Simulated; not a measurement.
# InHgH3 (model cell, started as cubic perovskite with Hg in the octahedra), mode at q = (-0.5, -0.5, -0.5) of 753.7i cm⁻¹, pattern of space group no. 139: energy from the parent against largest atomic shift, fitted and tested on a withheld row

System: InHgH3 (model cell, started as cubic perovskite with Hg in the octahedra), mode at q = (-0.5, -0.5, -0.5) of 753.7i cm⁻¹, pattern of space group no. 139, 2 In, 2 Hg and 6 H in the cell. Cell as run: a = 5.820, b = 5.820, c = 5.820 Å, angles 90.0, 60.0, 60.0°, 10 atoms. From the study “InHgH3 (model cell, started as cubic perovskite with Hg in the octahedra): following an unstable mode”.

Method: DFT PBE, scalar-relativistic, plane waves, PAW; PAW set soft_1. Settings shared by all rows: cutoff 420 eV, Methfessel-Paxton occupations, smearing width 0.2 eV. Each path keeps the symmetry of its pattern, so a lower phase may lie along a pattern not tried. Spin-orbit coupling is left out, which can matter for the heavy elements here. The starting cell was built on a prototype and not taken from a measurement, so the phase need not exist.

Computed values, one withheld:

```csv
largest atomic shift (Å),energy from the parent (meV/atom)
0,0.00
0.04,?
0.08,-1.64
0.14,-4.56
0.22,-9.10
0.32,-11.14
0.45,7.38
```

What energy from the parent should the row at largest atomic shift = 0.04 Å hold? Fit a suitable law to the other rows.

**Law.** Measured from the parent, where it is zero, the energy is expanded in even powers of the amplitude, as for a mode whose two signs are alike. In symbols, E = c2 u² + c4 u⁴ + c6 u⁶, with energy from the parent in meV/atom.

**Fit.** Least squares on 5 rows gives c2 = -260.984, c4 = 1505.55 and c6 = -181.623.

```csv
largest atomic shift (Å),computed,fit,computed − fit
0.08,-1.64,-1.609,-0.031
0.14,-4.56,-4.538,-0.022
0.22,-9.10,-9.125,0.025
0.32,-11.14,-11.133,-0.007
0.45,7.38,7.380,0.000
```

The quadratic term is negative, so the parent is unstable along this mode; the fit's minimum lies at u = 0.297 Å, 11.4 meV/atom down.

**Prediction.** At largest atomic shift = 0.04 Å the law predicts -0.414 meV/atom. The computed value is -0.42 meV/atom, within one unit of its last digit of the prediction. The row lies between zero, where the law vanishes, and the first fitted row, so this is an interpolation. The miss is of the size of the rounding of the printed values.

Wall times in the study that this comes from, which may hold more runs than are used here (PBE, InHgH3, cutoff 420 eV), all on 4 threads of Arm Neoverse V2, shared host:

| run | atoms | k-mesh | q-mesh | runs | wall time |
| --- | --- | --- | --- | --- | --- |
| SCF | 5 | 4×4×4 | – | 1 | 0.47 s |
| cell relaxation | 5 | 8×8×8 | – | 1 | 5.6 s |
| cell relaxation | 5 | 10×10×10 | – | 1 | 4.4 s |
| cell relaxation | 5 | 12×12×12 | – | 1 | 6.7 s |
| DFPT phonons | 5 | 12×12×12 | – | 1 | 52 s |
| DFPT phonons | 5 | 12×12×12 | 4×4×4 | 1 | 23 min |
| SCF | 10 | 10×10×10 | – | 7 | 3.2 to 7.5 s each |

[Logs are printed without paths, hosts, clocks, repeated set-up lines and the standing remarks that a program may print on its own settings, such as how far it seeks lower states.]

[Hosts, paths, dates, database ids (printed as entryN), source tags and the programs' standing remarks are cut or masked in the printed files.]
